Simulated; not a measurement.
# Ge2WN4 (MoSi2N4-type monolayer): band gap by G0W0 on PBE, part 2 of 2

Aim: the quasiparticle gap of Ge2WN4 (MoSi2N4-type monolayer), starting from PBE.

PBE, then G0W0 on it, plane waves, PAW. Known limits of the many-body steps: finite bands, screening cutoff and k mesh; no spin-orbit coupling in G0W0; screening cutoff under 40 eV in some runs; crude mesh.

So far. Step 2 (The PBE band structure): Over mesh and path the gap is 1.261 eV, from k = (0.033, 0.033, 0.000) to k = (0.333, 0.333, 0.000). The least direct gap found is 1.764 eV, at k = (0.033, 0.033, 0.000). On the 9×9×1 mesh alone the same run gives 1.320 eV, so that mesh misses an edge of PBE: 1.320 − 1.261 = +0.059 eV. The program's warnings for this run: xc potential rough in thin density.

In doubt: masses and optical values from hybrid runs of this build are listed as unsure (in some of the runs), which bears on the screening that GW takes from such a start.

**4. Spin-orbit coupling**

This run has two-component orbitals with spin-orbit coupling.

This step: DFT, PBE with spin-orbit coupling, plane waves, PAW; PAW set soft_1.

The input, input.yaml:

```yaml
crystal:
  lattice:
    - [3.0225679901, 0.0, 0.0]
    - [-1.511283995, 2.6176206641, 0.0]
    - [0.0, 0.0, 38.0]
  atoms:
    - { symbol: W, position: [0.0, 0.0, 0.5] }
    - { symbol: "N", position: [0.3333333333, 0.6666666667, 0.5320268673] }
    - { symbol: "N", position: [0.3333333333, 0.6666666667, 0.4679731327] }
    - { symbol: Ge, position: [0.3333333333, 0.6666666667, 0.5814330809] }
    - { symbol: Ge, position: [0.3333333333, 0.6666666667, 0.4185669191] }
    - { symbol: "N", position: [0.6666666667, 0.3333333333, 0.5976206751] }
    - { symbol: "N", position: [0.6666666667, 0.3333333333, 0.4023793249] }
  periodic: [true, true, false]
kpoints:
  mp_grid: { grid: [9, 9, 1] }
  band_path:
    path:
      - [0, 0, 0]
      - [0.5, 0, 0]
      - [0.3333333333333, 0.3333333333333, 0]
      - [0, 0, 0]
    npoints: 10
hamiltonian:
  xc: pbe
  pseudopotentials: { kind: paw_fr, paw: { folder: soft_1 } }
scf:
  occupations: { method: fermi_dirac, width: 0.02 }
  n_extra_bands: 12
magnetization:
  noncollinear: true
  spin_orbit: true
output:
  eigenvalues: true
```

The run is started by

```bash
$ dft run input.yaml --threads 4 --pin off --max-ram 17510MiB --backend cpu --events-out ev --progress --plain --runs-dir out
```

Numbers of over 12 decimals in the logs are rounded to 6 here.

The program printed:

```text
[...]
non-collinear run that drives no moment, with spin-orbit: no starting moment large enough to seed its density (crystal.atoms[].spin), no starting occupations that ask for one, no magnetisation constraint and no magnetic field, so the semilocal B_xc is pinned to zero
Crystal: 7 atoms, lattice volume = 300.654 Å³
Basis set: ecut = 420 eV, 5767 PW (Γ)
Bands: 74, of which v1, the nominal top of the filled ones, is band 62 counted from 1 (61 counted from 0)
Symmetry: 12 space group operations + 12 with time reversal
[...]
k-points: 12 of 81 (time reversal used)
Projection manifold: j_resolved (fully-relativistic pseudo-atomic orbitals)
[...]
SCF iter   1: F=—  HF=-20545.189645 eV  |F-HF|=—  |Δ(HF+E_count)|=         —  Δρ=8.77e-2  dr2=2.62e1  dr2_m=0.00e0 (ungated)  ethr=3.10e-3  |M|=0.00e0 ∫|m|=0.00e0 μB  |m|>n=0.0e0 m-floor=0.0e0 τ_xc=0.0e0  β_m=0.30  ⟨swp⟩=10.4  Hψ=5898  notcnv=0  defer=2
[...]
spin=Noncollinear: Resta preconditioning applied to the charge; magnetization (m_x, m_y, m_z) channels mix plain (no charge-response kernel on spin).
SCF iter   2: F=—  HF=-20538.677771 eV  |F-HF|=—  |Δ(HF+E_count)|=    6.51e0  Δρ=2.84e-2  dr2=2.37e0  dr2_m=0.00e0 (ungated)  ethr=3.10e-3  |M|=0.00e0 ∫|m|=0.00e0 μB  |m|>n=0.0e0 m-floor=0.0e0 τ_xc=0.0e0  β_m=0.34  ⟨swp⟩=4.7  Hψ=2619  notcnv=0  defer=70
[...]
SCF iter  10: F=-20538.190091 eV  HF=-20538.190091 eV  |F-HF|=3.90e-8  |Δ(HF+E_count)|=   5.22e-8  Δρ=4.29e-6  dr2=5.93e-8  dr2_m=0.00e0 (ungated)  ethr=1.61e-10  |M|=0.00e0 ∫|m|=0.00e0 μB  |m|>n=0.0e0 m-floor=0.0e0 τ_xc=0.0e0  ⟨swp⟩=20.1  Hψ=5450  notcnv=0
SCF 1 converged in 10 iterations: F = -20538.190091 eV  dr2 = 5.93e-8
[...]
SCF converged after 10 iterations
Magnetization: |M| = 0.0000 μB,  M = (+0.0000, +0.0000, +0.0000) μB
Absolute magnetization: 0.0000 μB (∫|m|)
  site 0: m = (+0.0000, +0.0000, +0.0000) μB, |m| = 0.0000 μB  (R = 0.88 Å)
  site 1: m = (+0.0000, +0.0000, +0.0000) μB, |m| = 0.0000 μB  (R = 0.77 Å)
  site 2: m = (+0.0000, +0.0000, +0.0000) μB, |m| = 0.0000 μB  (R = 0.77 Å)
  site 3: m = (+0.0000, +0.0000, +0.0000) μB, |m| = 0.0000 μB  (R = 0.76 Å)
  site 4: m = (+0.0000, +0.0000, +0.0000) μB, |m| = 0.0000 μB  (R = 0.76 Å)
  site 5: m = (+0.0000, +0.0000, +0.0000) μB, |m| = 0.0000 μB  (R = 0.76 Å)
  site 6: m = (+0.0000, +0.0000, +0.0000) μB, |m| = 0.0000 μB  (R = 0.76 Å)
Free energy (F): -20538.190091 eV
[...]
Internal energy: -20538.190091 eV  (E = F + TS)
E sigma→0 (E₀):  -20538.190091 eV
Fermi energy:    -4.694159 eV
[...]
--- Band table (eV; the first three rows and the last of 12) ---
  k-point 0: bands = [... 58 lower, -7.4650, -7.4650, -5.3554, -5.3554, -3.5097, -3.5097, -3.4883, -3.4883, ... 8 higher]
  k-point 1: bands = [... 58 lower, -7.3274, -7.3274, -5.3702, -5.3702, -3.5140, -3.5140, -3.0437, -3.0437, ... 8 higher]
  k-point 2: bands = [... 58 lower, -7.4818, -7.4818, -6.1245, -6.1245, -3.1297, -3.1297, -2.5670, -2.5670, ... 8 higher]
  k-point 11: bands = [... 58 lower, -7.9115, -7.8773, -6.1006, -5.6548, -4.0527, -4.0362, -1.9690, -1.5203, ... 8 higher]
```

Run time: 86 s. Hardware: 4 threads of Arm Neoverse V1, shared host; peak memory 2.1 GiB; 5.6 min of CPU time.

Numbers from this step:

```
filled bands                    : 62
gap                             : 1.245 eV
valence top at                  : k = (0.033, 0.033, 0.000)
conduction bottom at            : K
least direct gap                : 1.602 eV
cell height                     : 38 Å
thickness between outer atoms   : 7.419 Å
ionisation potential (top face) : 5.297 eV
electron affinity (top face)    : 4.053 eV
```

Over mesh and path the gap is 1.245 eV, from k = (0.033, 0.033, 0.000) to k = (0.333, 0.333, 0.000). The least direct gap found is 1.602 eV, at k = (0.333, 0.333, 0.000). On the 9×9×1 mesh alone the same run gives 1.303 eV, so that mesh misses an edge of PBE+SOC: 1.303 − 1.245 = +0.058 eV. PBE+SOC against PBE: 1.245 − 1.261 = −0.016 eV, with the same mesh, set of files (read in its fully relativistic form for the spin-orbit run) and cutoff, and both edges at the same k points.

**5. The runs together**

Each gap is the least one over the points named; times are wall times on shared hosts, not benchmarks. A G0W0 time includes the run's own self-consistent start. Rows marked * are further runs, not shown as steps, whose inputs differ from the G0W0 step on the same start in the columns given; solver thresholds can differ too.

```tsv
level	mesh	files, cutoff	bands summed, screening	points	gap (eV)	valence top	conduction bottom	least direct gap (eV)	time
PBE	9×9×1	soft_1 PAW, 420 eV	-	mesh and path	1.261	(0.033, 0.033, 0.000)	(0.333, 0.333, 0.000)	1.764	12 s
PBE+SOC	9×9×1	soft_1 PAW, 420 eV	-	mesh and path	1.245	(0.033, 0.033, 0.000)	(0.333, 0.333, 0.000)	1.602	86 s
G0W0@PBE*	6×6×1	soft_1 PAW, 420 eV	89, 19.5 eV	6 of 7 irreducible mesh points	2.003	Γ	(0.333, 0.333, 0.000)	2.571	28 s
G0W0@PBE*	6×6×1	soft_1 PAW, 420 eV	197, 39 eV	6 of 7 irreducible mesh points	1.920	Γ	(0.333, 0.333, 0.000)	2.531	69 s
G0W0@PBE	6×6×1	soft_1 PAW, 420 eV	388, 65 eV	6 of 7 irreducible mesh points	1.882	Γ	(0.333, 0.333, 0.000)	2.538	4.2 min
G0W0@PBE*	6×6×1	soft_1 PAW, 420 eV	688, 97.5 eV	6 of 7 irreducible mesh points	1.896	Γ	(0.333, 0.333, 0.000)	2.568	17 min
G0W0@PBE*	9×9×1	soft_1 PAW, 420 eV	197, 39 eV	6 of 12 irreducible mesh points	1.957	Γ	(0.333, 0.333, 0.000)	2.525	3.7 min
G0W0@PBE*	3×3×1	soft_1 PAW, 420 eV	197, 39 eV	all 3 irreducible mesh points	1.346	Γ	(0.333, 0.333, 0.000)	2.059	18 s
```

**6. Outcome**

```yaml
pbe_gap_over_mesh_and_path: 1.261 eV, from k = (0.033, 0.033, 0.000) to k = (0.333, 0.333, 0.000)
g0w0_pbe_gap_over_6_of_7_irreducible_mesh_points: 1.882 eV, from k = Γ to k = (0.333, 0.333, 0.000)
pbe_soc_gap_over_mesh_and_path: 1.245 eV
gw_settings: 6×6×1 mesh, 357 empty bands, screening to 65 eV, PAW set soft_1 files
known_limits: finite bands, screening cutoff and k mesh; no spin-orbit coupling in G0W0; screening cutoff under 40 eV in some runs; crude mesh
```

Over 6 of 7 irreducible mesh points the G0W0 gap is 1.882 eV, from k = Γ to k = (0.333, 0.333, 0.000). The PBE gap of this run on the mesh is 1.315 eV. The two states that bound the G0W0 gap lie that far apart at the start, so the correction of the gap is 1.882 − 1.315 = +0.567 eV. The valence state moves by −5.197 − (−5.361) = +0.164 eV and the conduction state by −3.314 − (−4.046) = +0.732 eV, on the run's own scale; with 89 bands the edge states move by +0.688 and +1.376 eV, so the split between the edges depends on the bands and cutoff. Over mesh and path, PBE puts the valence top at k = (0.033, 0.033, 0.000), where no G0W0 correction was computed. The G0W0 gap over the whole zone is therefore not known from this run; at its settings it can only be equal to or under the 1.882 eV found, and no correction is carried over from another point. For the start itself the gap is 1.261 eV over mesh and path and 1.315 eV on the mesh of the G0W0 run, in runs that differ in mesh (9×9×1 and 6×6×1). From 89 bands and 19.5 eV to 688 bands and 97.5 eV the gap moves by 1.896 − 2.003 = −0.107 eV (rung by rung 2.003, 1.920, 1.882, 1.896 eV); bands and screening cutoff rise together, so their parts are not told apart. The gap turns back along the series (2.003, 1.920, 1.882, 1.896 eV), so no line is drawn and the limit is not known. With the 9×9×1 mesh in place of the 6×6×1 mesh and all else as in the G0W0@PBE row with 197 bands, the gap differs by 1.957 − 1.920 = +0.037 eV, and that of the start by 1.320 − 1.315 = +0.005 eV. With the 3×3×1 mesh in place of the 6×6×1 mesh and all else as in the G0W0@PBE row with 197 bands, the gap differs by 1.346 − 1.920 = −0.574 eV, and that of the start by 1.213 − 1.315 = −0.102 eV. G0W0 on other starts in this series, not shown as steps and not all at these settings: 2.111 eV on HSE06 (6×6×1, soft_1 PAW, 197 bands, 39 eV). PBE+SOC against PBE: 1.245 − 1.261 = −0.016 eV, with the same mesh, set of files (read in its fully relativistic form for the spin-orbit run) and cutoff, and both edges at the same k points. What spin-orbit coupling does to the G0W0 levels was not computed, so no sum with the G0W0 gap is formed. The G0W0 runs are scalar-relativistic. G0W0 is shown with one set of atomic data (soft_1 PAW), so the error from the files is not known here. A screening cutoff under 40 eV is crude: G0W0@PBE with 89 bands at 19.5 eV and G0W0@PBE with 197 bands at 39 eV. The 3×3×1 mesh is crude for this cell: the images of its supercell lie only 9 Å apart.

[Paths, hosts, dates, memory and timing lines, banners, echoed tables and standing remarks are left out of the program output.]

[Logs are printed without paths, hosts, clocks, repeated set-up lines and the standing remarks that a program may print on its own settings, such as how far it seeks lower states.]

[Runs of the session that timed out or met a known fault of the program may be left out.]

[Cells called generated may have been cut or substituted from an entry of the Crystallography Open Database or the Materials Project.]

[Hosts, paths, dates, database ids (printed as entryN), source tags and the programs' standing remarks are cut or masked in the printed files.]
